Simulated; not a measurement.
# A low-energy model for MoBr2 (1T sheet): bands, U and J, part 2 of 2

Aim: U, U′ and J for the Mo t2g shell of MoBr2 (1T sheet).

Non-magnetic PBEsol, then constrained RPA, plane waves, PAW.

So far. Step 3 (Constrained RPA: Mo t2g, bands v2 to c1, 6×6×1 mesh …): On the Mo t2g shell, screening brings the on-site interaction from 9.9 eV down to U = 2.37 eV.

### 4. Constrained RPA: Mo d, bands v2 to c3, 6×6×1 mesh, medium accuracy

Level of this step: constrained RPA on PBEsol, plane waves, PAW.

File input.yaml:

```yaml
crystal:
  lattice:
    - [0.0, 2.3323613, 2.3323613]
    - [2.3323613, -2.3323613, 0.0]
    - [17.46662, 17.46662, -17.46662]
  atoms:
    - { symbol: Mo, position: [0.0, 0.0, 0.3177617107] }
    - { symbol: Br, position: [0.3333333333, 0.6666666667, 0.3760534113] }
    - { symbol: Br, position: [0.6666666667, 0.3333333333, 0.2594700101] }
  periodic: [true, true, false]
kpoints:
  mp_grid: { grid: [9, 9, 1] }
hamiltonian:
  xc: pbesol
scf:
  occupations: { method: gaussian, width: 0.08 }
  n_extra_bands: 19
  max_iter: 150
  lower_state_search: "off"
output:
  crpa:
    kmesh: [6, 6, 1]
    target_bands: [v2, c3]
    projections: [{ species: Mo, l: d, shell: 4 }]
  local_orbitals:
    kmesh: [12, 12, 1]
    orbitals: [{ species: Mo, l: d, shell: 4 }]
    window: { bands: [v2, c3] }
    seedname: lo
```

Run with:

```sh
> dft run input.yaml --threads 8 --pin off --max-ram 14745MiB --backend cpu --events-out ev --progress --plain --runs-dir out
```

Numbers of over 12 decimals in the logs are rounded to 6 here.

The program printed:

```text
[...]
Crystal: 3 atoms, lattice volume = 285.050 Å³
Basis set: ecut = 420 eV, 5693 PW (Γ)
Bands: 33, of which v1, the nominal top of the filled ones, is band 14 counted from 1 (13 counted from 0)
Symmetry: 12 space group operations
[...]
k-points: 12 of 81
[...]
SCF iter   1: F=—  HF=-10370.856278 eV  |F-HF|=—  |Δ(HF+E_count)|=         —  Δρ=2.59e-3  dr2=5.07e-2  ethr=1.77e-3  ⟨swp⟩=12.7  Hψ=3522  notcnv=0  defer=98
[...]
SCF iter   7: F=-10370.849033 eV  HF=-10370.849033 eV  |F-HF|=1.18e-7  |Δ(HF+E_count)|=   7.62e-7  Δρ=3.62e-6  dr2=4.71e-8  ethr=3.57e-10  ⟨swp⟩=21.1  Hψ=3729  notcnv=0
SCF 1 converged in 7 iterations: F = -10370.849033 eV  dr2 = 4.71e-8
[...]
cRPA screening: q 1/36
cRPA screening: q 2/36
cRPA screening: q 8/36 (q-point 3)
cRPA screening: q 14/36 (q-point 4)
cRPA screening: q 17/36 (q-point 8)
cRPA screening: q 23/36 (q-point 9)
cRPA screening: q 35/36 (q-point 15)
SCF converged after 7 iterations
Free energy (F): -10370.849033 eV
[...]
Internal energy: -10370.838715 eV  (E = F + TS)
E sigma→0 (E₀):  -10370.843874 eV
Entropy (-TS):   -0.010318 eV (-3.439 meV/atom)
Fermi energy:    -3.679534 eV
[...]
--- Band table (eV; the first three rows and the last of 12) ---
  k-point 0: bands = [... 10 lower, -6.1630, -6.1630, -5.7613, -4.6582, -4.6582, -2.5287, -2.5287, -1.0909, ... 15 higher]
  k-point 1: bands = [... 10 lower, -7.2747, -6.5220, -5.5831, -4.5832, -4.3195, -2.8815, -2.5205, -0.6403, ... 15 higher]
  k-point 2: bands = [... 10 lower, -8.0820, -6.9997, -5.7101, -4.3700, -3.7811, -2.8949, -2.4253, 0.1510, ... 15 higher]
  k-point 11: bands = [... 10 lower, -9.2003, -9.2003, -4.1460, -4.1460, -3.2874, -2.0265, -2.0265, 1.1759, ... 15 higher]
  the weakly bound empty levels are not read free of the cell's end (no_gap_told)
[...]
bands read: the sum over 34 bands ends inside a degenerate multiplet in 1 slot, whose members it reads at an even weight; the widest, k=0: bands 34 to 35 (counted from 1) at 1/2 each
  χ-basis size per q: N_G = 1015..1053
[...]
Site 0, 4D, 5 of 5 d orbitals (Wannier functions 1, 2, 3, 4, 5; wannier90's mr 1, 2, 3, 4, 5):
      screened: U = 3.4195 eV, U' = 2.8661 eV, J = 0.2555 eV
      screened d-shell averages: U_bar = F0 = 2.9768 eV, J_bar = 0.3662 eV
      screened, to within: U = 8.1e-3 eV, U' = 8.1e-3 eV, J = 4.0e-4 eV
      screened d-shell averages, to within: U_bar = 7.4e-3 eV, J_bar = 5.8e-4 eV
      bare: V = 10.6496 eV, V' = 9.8567 eV, J = 0.3526 eV
      bare d-shell averages: V_bar = F0 = 10.0152 eV, J_bar = 0.5112 eV
[...]
```

Wall time 57 s (8 threads of Arm Neoverse V2, shared host); peak memory 2.6 GiB.

Numbers from this step:

```yaml
u: 3.420 eV
u_prime_inter_orbital: 2.866 eV
j: 0.2555 eV
bare_v: 10.65 eV
bare_j: 0.3526 eV
stated_bound_on_u: 0.008086 eV
u_over_bare_v: 0.3211
electrons_in_the_window: 4.000
head_of_the_constrained_inverse_dielectric_matrix: 0.6558
least_eigenvalue_of_the_projection_s_overlap: 0.5413
target_functions: 5
bands_in_the_sums: 34
r_m_s_miss_of_the_model_bands: 0.003775 eV
width_of_the_target_bands: 5.089 eV
weight_of_the_projected_orbitals_in_the_window: 0.7447
```

On the Mo d shell, screening brings the on-site interaction from 10.6 eV down to U = 3.42 eV.

Kanamori averages over each shell's functions. Crpa shells, by row:

```csv
site,element,shell,orbitals,U (eV),U' (eV),J (eV),bare V (eV),bare V' (eV),bare J (eV),bound on U (eV)
1,Mo,4D,5,3.42,2.866,0.2555,10.65,9.857,0.3526,0.008086
```

Density-density elements U_iijj, eV. U matrix, by row:

```csv
orbital,Mo1 dz2,Mo1 dxz,Mo1 dyz,Mo1 dx2-y2,Mo1 dxy
Mo1 dz2,3.229,2.933,2.933,2.649,2.741
Mo1 dxz,2.933,3.547,2.933,2.805,2.933
Mo1 dyz,2.933,2.933,3.547,2.805,2.933
Mo1 dx2-y2,2.649,2.805,2.805,3.229,2.997
Mo1 dxy,2.741,2.933,2.933,2.997,3.547
```

Exchange elements U_ijji, eV. J matrix, by row:

```csv
orbital,Mo1 dz2,Mo1 dxz,Mo1 dyz,Mo1 dx2-y2,Mo1 dxy
Mo1 dz2,-,0.205,0.205,0.29,0.284
Mo1 dxz,0.205,-,0.292,0.258,0.292
Mo1 dyz,0.205,0.292,-,0.258,0.292
Mo1 dx2-y2,0.29,0.258,0.258,-,0.178
Mo1 dxy,0.284,0.292,0.292,0.178,-
```

Projected local orbitals of the target window. Electronic bands along the path, in eV, zero at the Fermi level; # counts the bands kept:

```csv
point,#1,#2,#3,#4,#5
Γ,-2.08,-0.98,-0.98,1.15,1.15
halfway,-2.13,-0.56,0.04,0.90,1.29
M,-2.77,0.86,1.01,1.48,2.32
halfway,-1.72,0.44,0.75,1.15,2.21
K,-0.47,-0.47,0.39,1.65,1.65
halfway,-1.43,-1.12,0.44,0.87,1.44
Γ,-2.08,-0.98,-0.98,1.15,1.15
```

The same for Kohn-Sham, solved directly:

```csv
point,#1,#2,#3,#4,#5
Γ,-2.08,-0.98,-0.98,1.15,1.15
M,-2.77,0.86,1.01,1.48,2.32
K,-0.47,-0.47,0.39,1.65,1.65
Γ,-2.08,-0.98,-0.98,1.15,1.15
```

The first set of electronic bands as a text plot (rows in eV):

```
    2.2 |                 ***********
    2.0 |                            ***   *******
    1.8 |               **              *         **
    1.6 |             **  ****          ***
    1.4 |         ********    **     ***   **       **
    1.1 |*********  **          *****        *****    ***  ******
    0.9 |   **    **      ********                *********  ***
    0.7 |     ****      ****    *****        *******       **
    0.5 |             ****         * ****  **       **
    0.3 |           **              *    **
    0.1 |         **  **             *                ***
   -0.1 |       **                    **
   -0.3 |           **                  *  **            **
   -0.5 |     **  **                     **  **            **
   -0.8 |   **  **                      *  **
   -1.0 |*******                      **     *****    ***********
   -1.2 |                            *            ****
   -1.4 |                           *               **
   -1.6 |                                             ***
   -1.8 |   ****                   *                     ****
   -2.0 |***    ****              *                          ****
   -2.2 |           **          **
   -2.5 |             **       *
   -2.7 |               *******
         Γ                   M           K                      Γ
```

Onsite levels, by row:

```csv
orbital,level less Fermi level (eV)
Mo1 dz2,1.346
Mo1 dxz,-0.5177
Mo1 dyz,-0.5177
Mo1 dx2-y2,1.346
Mo1 dxy,-0.5177
```

Largest distinct elements between sites. Hoppings, by row:

```csv
from,to,cell,distance (Å),t (eV)
Mo1 dyz,Mo1 dyz,1 0 0,3.298,-0.7103
Mo1 dx2-y2,Mo1 dx2-y2,0 1 0,3.298,-0.2124
Mo1 dz2,Mo1 dz2,-1 0 0,3.298,-0.1594
Mo1 dx2-y2,Mo1 dx2-y2,0 -2 0,6.597,0.1411
Mo1 dz2,Mo1 dxy,2 1 0,5.713,0.0988
Mo1 dz2,Mo1 dz2,2 2 0,6.597,0.0955
Mo1 dz2,Mo1 dx2-y2,-1 -1 0,3.298,0.0918
Mo1 dyz,Mo1 dxz,0 1 0,3.298,-0.0908
Mo1 dyz,Mo1 dx2-y2,1 2 0,5.713,-0.0856
Mo1 dz2,Mo1 dx2-y2,2 2 0,6.597,-0.079
Mo1 dz2,Mo1 dxy,0 -2 0,6.597,0.0696
Mo1 dxz,Mo1 dxy,1 1 0,3.298,0.0622
```

### 5. Constrained RPA: Mo t2g + anion p, bands v8 to c1, 6×6×1 mesh, medium accuracy

input.yaml, the sections that differ from step 4:

```yaml
output:
  crpa:
    kmesh: [6, 6, 1]
    target_bands: [v8, c1]
    projections:
      - { species: Mo, l: d, shell: 4, orbitals: [dxz, dyz, dxy] }
      - { species: Br, l: p, shell: 4 }
  local_orbitals:
    kmesh: [12, 12, 1]
    orbitals:
      - { species: Mo, l: d, shell: 4, orbitals: [dxz, dyz, dxy] }
      - { species: Br, l: p, shell: 4 }
    window: { bands: [v8, c1] }
    seedname: lo
# crystal, kpoints, hamiltonian, scf: as in step 4
```

The program printed:

```text
[...]
Crystal: 3 atoms, lattice volume = 285.050 Å³
Basis set: ecut = 420 eV, 5693 PW (Γ)
Bands: 33, of which v1, the nominal top of the filled ones, is band 14 counted from 1 (13 counted from 0)
Symmetry: 12 space group operations
[...]
k-points: 12 of 81
[...]
SCF iter   1: F=—  HF=-10370.856278 eV  |F-HF|=—  |Δ(HF+E_count)|=         —  Δρ=2.59e-3  dr2=5.07e-2  ethr=1.77e-3  ⟨swp⟩=12.7  Hψ=3522  notcnv=0  defer=98
[...]
SCF iter   7: F=-10370.849033 eV  HF=-10370.849033 eV  |F-HF|=1.18e-7  |Δ(HF+E_count)|=   7.62e-7  Δρ=3.62e-6  dr2=4.71e-8  ethr=3.57e-10  ⟨swp⟩=21.1  Hψ=3729  notcnv=0
SCF 1 converged in 7 iterations: F = -10370.849033 eV  dr2 = 4.71e-8
[...]
cRPA screening: q 1/36
cRPA screening: q 2/36
cRPA screening: q 6/36 (q-point 3)
cRPA screening: q 10/36 (q-point 4)
cRPA screening: q 12/36 (q-point 8)
cRPA screening: q 14/36 (q-point 9)
cRPA screening: q 18/36 (q-point 10)
cRPA screening: q 22/36 (q-point 11)
cRPA screening: q 26/36 (q-point 12)
cRPA screening: q 28/36 (q-point 15)
cRPA screening: q 30/36 (q-point 16)
cRPA screening: q 34/36 (q-point 17)
cRPA screening: q 36/36 (q-point 22)
SCF converged after 7 iterations
Free energy (F): -10370.849033 eV
[...]
Internal energy: -10370.838715 eV  (E = F + TS)
E sigma→0 (E₀):  -10370.843874 eV
Entropy (-TS):   -0.010318 eV (-3.439 meV/atom)
Fermi energy:    -3.679534 eV
[...]
--- Band table (eV; the first three rows and the last of 12) ---
  k-point 0: bands = [... 10 lower, -6.1630, -6.1630, -5.7613, -4.6582, -4.6582, -2.5287, -2.5287, -1.0909, ... 15 higher]
  k-point 1: bands = [... 10 lower, -7.2747, -6.5220, -5.5831, -4.5832, -4.3195, -2.8815, -2.5205, -0.6403, ... 15 higher]
  k-point 2: bands = [... 10 lower, -8.0820, -6.9997, -5.7101, -4.3700, -3.7811, -2.8949, -2.4253, 0.1510, ... 15 higher]
  k-point 11: bands = [... 10 lower, -9.2003, -9.2003, -4.1460, -4.1460, -3.2874, -2.0265, -2.0265, 1.1759, ... 15 higher]
  the weakly bound empty levels are not read free of the cell's end (no_gap_told)
[...]
χ-basis size per q: N_G = 1015..1053
[...]
Each shell's averages of U are screened by what lies outside the whole window alone: parameters of one model of all the shells.
    Site 0, 4D, 3 of 5 d orbitals (Wannier functions 1, 2, 3; wannier90's mr 2, 3, 5):
      screened: U = 2.7995 eV, U' = 2.1728 eV, J = 0.2893 eV
      screened, to within: U = 4.4e-3 eV, U' = 4.4e-3 eV, J = 4.5e-4 eV
      bare: V = 11.5829 eV, V' = 10.6668 eV, J = 0.4374 eV
    Site 1, 4P, 3 of 3 p orbitals (Wannier functions 4, 5, 6; wannier90's mr 1, 2, 3):
      screened: U = 4.0285 eV, U' = 3.1257 eV, J = 0.3766 eV
      screened, to within: U = 7.7e-3 eV, U' = 7.7e-3 eV, J = 6.7e-4 eV
      bare: V = 11.7010 eV, V' = 10.2396 eV, J = 0.5957 eV
    Site 2, 4P, 3 of 3 p orbitals (Wannier functions 7, 8, 9; wannier90's mr 1, 2, 3):
      screened: U = 4.0285 eV, U' = 3.1257 eV, J = 0.3766 eV
      screened, to within: U = 7.7e-3 eV, U' = 7.7e-3 eV, J = 6.7e-4 eV
      bare: V = 11.7010 eV, V' = 10.2396 eV, J = 0.5957 eV
[...]
```

Wall time 2.1 min (8 threads); peak memory 2.7 GiB; 15 min of CPU time.

This step gave:

| Item | Value |
| --- | --- |
| U | 2.800 eV |
| U prime (inter-orbital) | 2.173 eV |
| J | 0.2893 eV |
| bare V | 11.58 eV |
| bare J | 0.4374 eV |
| stated bound on U | 0.004388 eV |
| U over bare V | 0.2417 |
| electrons in the window | 16 |
| head of the constrained inverse dielectric matrix | 0.5743 |
| least eigenvalue of the projection's overlap | 0.4526 |
| target functions | 9 |
| bands in the sums | 30 |
| r.m.s. miss of the model bands | 0.007708 eV |
| width of the target bands | 9.068 eV |
| weight of the projected orbitals in the window | 0.9600 |

On the Mo t2g shell, screening brings the on-site interaction from 11.6 eV down to U = 2.80 eV.

Kanamori averages over each shell's functions. Crpa shells, by row:

```csv
site,element,shell,orbitals,U (eV),U' (eV),J (eV),bare V (eV),bare V' (eV),bare J (eV),bound on U (eV)
1,Mo,4D,3,2.8,2.173,0.2893,11.58,10.67,0.4374,0.004388
2,Br,4P,3,4.028,3.126,0.3766,11.7,10.24,0.5957,0.007676
3,Br,4P,3,4.028,3.126,0.3766,11.7,10.24,0.5957,0.007676
```

Projected local orbitals of the target window. Electronic bands along the path, in eV, zero at the Fermi level; # counts the bands kept:

```csv
point,#5,#6,#7,#8,#9
Γ,-2.48,-2.48,-2.08,-0.98,-0.98
halfway,-4.47,-3.40,-2.13,-0.56,0.04
M,-4.96,-3.69,-2.77,0.86,1.01
halfway,-5.22,-4.95,-1.72,0.44,0.75
K,-5.52,-5.52,-0.47,-0.47,0.39
halfway,-4.56,-4.15,-1.43,-1.12,0.44
Γ,-2.48,-2.48,-2.08,-0.98,-0.98
```

The same for Kohn-Sham, solved directly:

```csv
point,#5,#6,#7,#8,#9
Γ,-2.48,-2.48,-2.08,-0.98,-0.98
M,-4.96,-3.69,-2.77,0.86,1.01
K,-5.52,-5.52,-0.47,-0.47,0.39
Γ,-2.48,-2.48,-2.08,-0.98,-0.98
```

The first set of electronic bands as a text plot (rows in eV, shown from -8.0 to 1.0 only):

```
    0.8 |               *************        *****
    0.4 |           ******        ** ********     ****
    0.1 |         **  **            **                ***
   -0.3 |     ****  **                *******            **
   -0.7 |   **  ****                    *  ****            **
   -1.1 |*******                     ***     ********************
   -1.4 |                           *               **
   -1.8 |   ******                **                  **********
   -2.2 |***      ****          **                              *
   -2.6 |***          ****    **                             ****
   -2.9 | ******          ****                             *****
   -3.3 |   **  ****                                     **
   -3.7 |           ***********                       ***  **
   -4.1 | **  **               *                    **   **  ***
   -4.4 |*  **********          **                ***********   *
   -4.8 |         **  **************           *****  *****
   -5.2 |***    **  ********  **** *****     *****  **       ****
   -5.6 |   **                    *** *********   **  ***  **
   -5.9 |     ******  ******  ************************   **
   -6.3 |         ****      **        **   **       *****
   -6.7 |         ******             ***************  ***
   -7.1 |     ****    ***************   *****  ***       **
   -7.4 |*****                      ****     **            ******
   -7.8 |               ****    ****
         Γ                   M           K                      Γ
```

### 6. Constrained RPA: Mo d + anion p, bands v8 to c3, 6×6×1 mesh, medium accuracy

input.yaml, the sections that differ from step 5:

```yaml
output:
  crpa:
    kmesh: [6, 6, 1]
    target_bands: [v8, c3]
    projections: [{ species: Mo, l: d, shell: 4 }, { species: Br, l: p, shell: 4 }]
  local_orbitals:
    kmesh: [12, 12, 1]
    orbitals: [{ species: Mo, l: d, shell: 4 }, { species: Br, l: p, shell: 4 }]
    window: { bands: [v8, c3] }
    seedname: lo
# crystal, kpoints, hamiltonian, scf: as in step 5
```

The program printed:

```text
[...]
Crystal: 3 atoms, lattice volume = 285.050 Å³
Basis set: ecut = 420 eV, 5693 PW (Γ)
Bands: 33, of which v1, the nominal top of the filled ones, is band 14 counted from 1 (13 counted from 0)
Symmetry: 12 space group operations
[...]
k-points: 12 of 81
[...]
SCF iter   1: F=—  HF=-10370.856278 eV  |F-HF|=—  |Δ(HF+E_count)|=         —  Δρ=2.59e-3  dr2=5.07e-2  ethr=1.77e-3  ⟨swp⟩=12.7  Hψ=3522  notcnv=0  defer=98
[...]
SCF iter   7: F=-10370.849033 eV  HF=-10370.849033 eV  |F-HF|=1.18e-7  |Δ(HF+E_count)|=   7.62e-7  Δρ=3.62e-6  dr2=4.71e-8  ethr=3.57e-10  ⟨swp⟩=21.1  Hψ=3729  notcnv=0
SCF 1 converged in 7 iterations: F = -10370.849033 eV  dr2 = 4.71e-8
[...]
cRPA screening: q 1/36
cRPA screening: q 2/36
cRPA screening: q 6/36 (q-point 3)
cRPA screening: q 10/36 (q-point 4)
cRPA screening: q 12/36 (q-point 8)
cRPA screening: q 14/36 (q-point 9)
cRPA screening: q 18/36 (q-point 10)
cRPA screening: q 22/36 (q-point 11)
cRPA screening: q 26/36 (q-point 12)
cRPA screening: q 28/36 (q-point 15)
cRPA screening: q 30/36 (q-point 16)
cRPA screening: q 34/36 (q-point 17)
cRPA screening: q 36/36 (q-point 22)
SCF converged after 7 iterations
Free energy (F): -10370.849033 eV
[...]
Internal energy: -10370.838715 eV  (E = F + TS)
E sigma→0 (E₀):  -10370.843874 eV
Entropy (-TS):   -0.010318 eV (-3.439 meV/atom)
Fermi energy:    -3.679534 eV
[...]
--- Band table (eV; the first three rows and the last of 12) ---
  k-point 0: bands = [... 10 lower, -6.1630, -6.1630, -5.7613, -4.6582, -4.6582, -2.5287, -2.5287, -1.0909, ... 15 higher]
  k-point 1: bands = [... 10 lower, -7.2747, -6.5220, -5.5831, -4.5832, -4.3195, -2.8815, -2.5205, -0.6403, ... 15 higher]
  k-point 2: bands = [... 10 lower, -8.0820, -6.9997, -5.7101, -4.3700, -3.7811, -2.8949, -2.4253, 0.1510, ... 15 higher]
  k-point 11: bands = [... 10 lower, -9.2003, -9.2003, -4.1460, -4.1460, -3.2874, -2.0265, -2.0265, 1.1759, ... 15 higher]
  the weakly bound empty levels are not read free of the cell's end (no_gap_told)
[...]
χ-basis size per q: N_G = 1015..1053
[...]
screened: U = 5.7854 eV, U' = 5.0206 eV, J = 0.3679 eV
      screened, to within: U = 1.9e-2 eV, U' = 1.9e-2 eV, J = 6.0e-4 eV
      bare: V = 13.2735 eV, V' = 12.2563 eV, J = 0.4898 eV
    Site 1, 4P, 3 of 3 p orbitals (Wannier functions 6, 7, 8; wannier90's mr 1, 2, 3):
      screened: U = 6.1706 eV, U' = 5.2292 eV, J = 0.4586 eV
      screened, to within: U = 1.7e-2 eV, U' = 1.7e-2 eV, J = 8.1e-4 eV
      bare: V = 12.3211 eV, V' = 10.9086 eV, J = 0.6863 eV
    Site 2, 4P, 3 of 3 p orbitals (Wannier functions 9, 10, 11; wannier90's mr 1, 2, 3):
      screened: U = 6.1706 eV, U' = 5.2292 eV, J = 0.4586 eV
      screened, to within: U = 1.7e-2 eV, U' = 1.7e-2 eV, J = 8.1e-4 eV
      bare: V = 12.3211 eV, V' = 10.9086 eV, J = 0.6863 eV
[...]
```

It took 2.8 min on 8 threads; peak memory 3 GiB.

This step gave:

```
U                                                 : 5.785 eV
U prime (inter-orbital)                           : 5.021 eV
J                                                 : 0.3679 eV
bare V                                            : 13.27 eV
bare J                                            : 0.4898 eV
stated bound on U                                 : 0.01825 eV
U over bare V                                     : 0.4359
electrons in the window                           : 16.00
head of the constrained inverse dielectric matrix : 0.7723
least eigenvalue of the projection's overlap      : 0.7195
target functions                                  : 11
bands in the sums                                 : 34
r.m.s. miss of the model bands                    : 7.50e-4 eV
width of the target bands                         : 10.37 eV
weight of the projected orbitals in the window    : 0.9532
```

On the Mo d shell, screening brings the on-site interaction from 13.3 eV down to U = 5.79 eV.

Kanamori averages over each shell's functions. Crpa shells, by row:

```csv
site,element,shell,orbitals,U (eV),U' (eV),J (eV),bare V (eV),bare V' (eV),bare J (eV),bound on U (eV)
1,Mo,4D,5,5.785,5.021,0.3679,13.27,12.26,0.4898,0.01825
2,Br,4P,3,6.171,5.229,0.4586,12.32,10.91,0.6863,0.01639
3,Br,4P,3,6.171,5.229,0.4586,12.32,10.91,0.6863,0.01639
```

Projected local orbitals of the target window. The electronic bands at the labelled points (eV, zero at the Fermi level; # counts the bands kept):

```csv
point,#5,#6,#7,#8,#9,#10,#11
Γ,-2.48,-2.48,-2.08,-0.98,-0.98,1.15,1.15
halfway,-4.47,-3.40,-2.13,-0.56,0.04,0.90,1.29
M,-4.96,-3.69,-2.77,0.86,1.01,1.48,2.32
halfway,-5.22,-4.95,-1.72,0.44,0.75,1.15,2.21
K,-5.52,-5.52,-0.47,-0.47,0.39,1.65,1.65
halfway,-4.56,-4.15,-1.43,-1.12,0.44,0.87,1.44
Γ,-2.48,-2.48,-2.08,-0.98,-0.98,1.15,1.15
```

The same for Kohn-Sham, solved directly:

```csv
point,#5,#6,#7,#8,#9,#10,#11
Γ,-2.48,-2.48,-2.08,-0.98,-0.98,1.15,1.15
M,-4.96,-3.69,-2.77,0.86,1.01,1.48,2.32
K,-5.52,-5.52,-0.47,-0.47,0.39,1.65,1.65
Γ,-2.48,-2.48,-2.08,-0.98,-0.98,1.15,1.15
```

### 7. The windows together

Times are wall times on 8 threads of Arm Neoverse V2, shared host, good to a factor of about two.

```csv
target,bands,functions,width (eV),bare V (eV),U (eV),U′ (eV),J (eV),U/V,time
Mo t2g,v2–c1,3,3.79,9.93,2.37,1.87,0.23,0.24,35 s
Mo d,v2–c3,5,5.09,10.65,3.42,2.87,0.26,0.32,57 s
Mo t2g + anion p,v8–c1,9,9.07,11.58,2.80,2.17,0.29,0.24,2.1 min
Mo d + anion p,v8–c3,11,10.37,13.27,5.79,5.02,0.37,0.44,2.8 min
```

### 8. Summary of results

| Quantity | Value |
| --- | --- |
| Mo t2g | U 2.37 eV, U′ 1.87 eV, J 0.23 eV, bare V 9.9 eV |
| Mo d | U 3.42 eV, U′ 2.87 eV, J 0.26 eV, bare V 10.6 eV |
| Mo t2g + anion p | U 2.80 eV, U′ 2.17 eV, J 0.29 eV, bare V 11.6 eV |
| Mo d + anion p | U 5.79 eV, U′ 5.02 eV, J 0.37 eV, bare V 13.3 eV |
| method | constrained RPA on non-magnetic PBEsol, 6×6×1 mesh, static; search for lower states off |

**Reading.** For Mo t2g, screening cuts the on-site interaction from 9.93 eV to 2.37 eV. U − 2J differs from U′ by +0.04 eV, so the Kanamori relation holds well. U is 0.63 times the width of the target bands. With the window Mo d U becomes 3.42 eV and the bare V 10.65 eV, so U/V goes from 0.24 to 0.32. With the window Mo t2g + anion p U becomes 2.80 eV and the bare V 11.58 eV, so U/V goes from 0.24 to 0.24; the change follows the shape of the functions more than the screening. The parent state is non-magnetic and the interaction static (zero frequency); U depends on the window and the orbitals, so it belongs to this model alone. The bands cross the Fermi level under this constraint, which need not be the crystal's state: magnetic order, correlation or a lattice distortion may open a gap. A window that holds the anion p bands defines a model with explicit ligands; its U belongs to that model and is not the U of DFT+U.

[Paths, hosts, dates, memory and timing lines, banners, echoed tables and standing remarks are left out of the program output.]

[Logs are printed without paths, hosts, clocks, repeated set-up lines and the standing remarks that a program may print on its own settings, such as how far it seeks lower states.]

[Runs of the session that timed out or met a known fault of the program may be left out.]

[Hosts, paths, dates, database ids (printed as entryN), source tags and the programs' standing remarks are cut or masked in the printed files.]
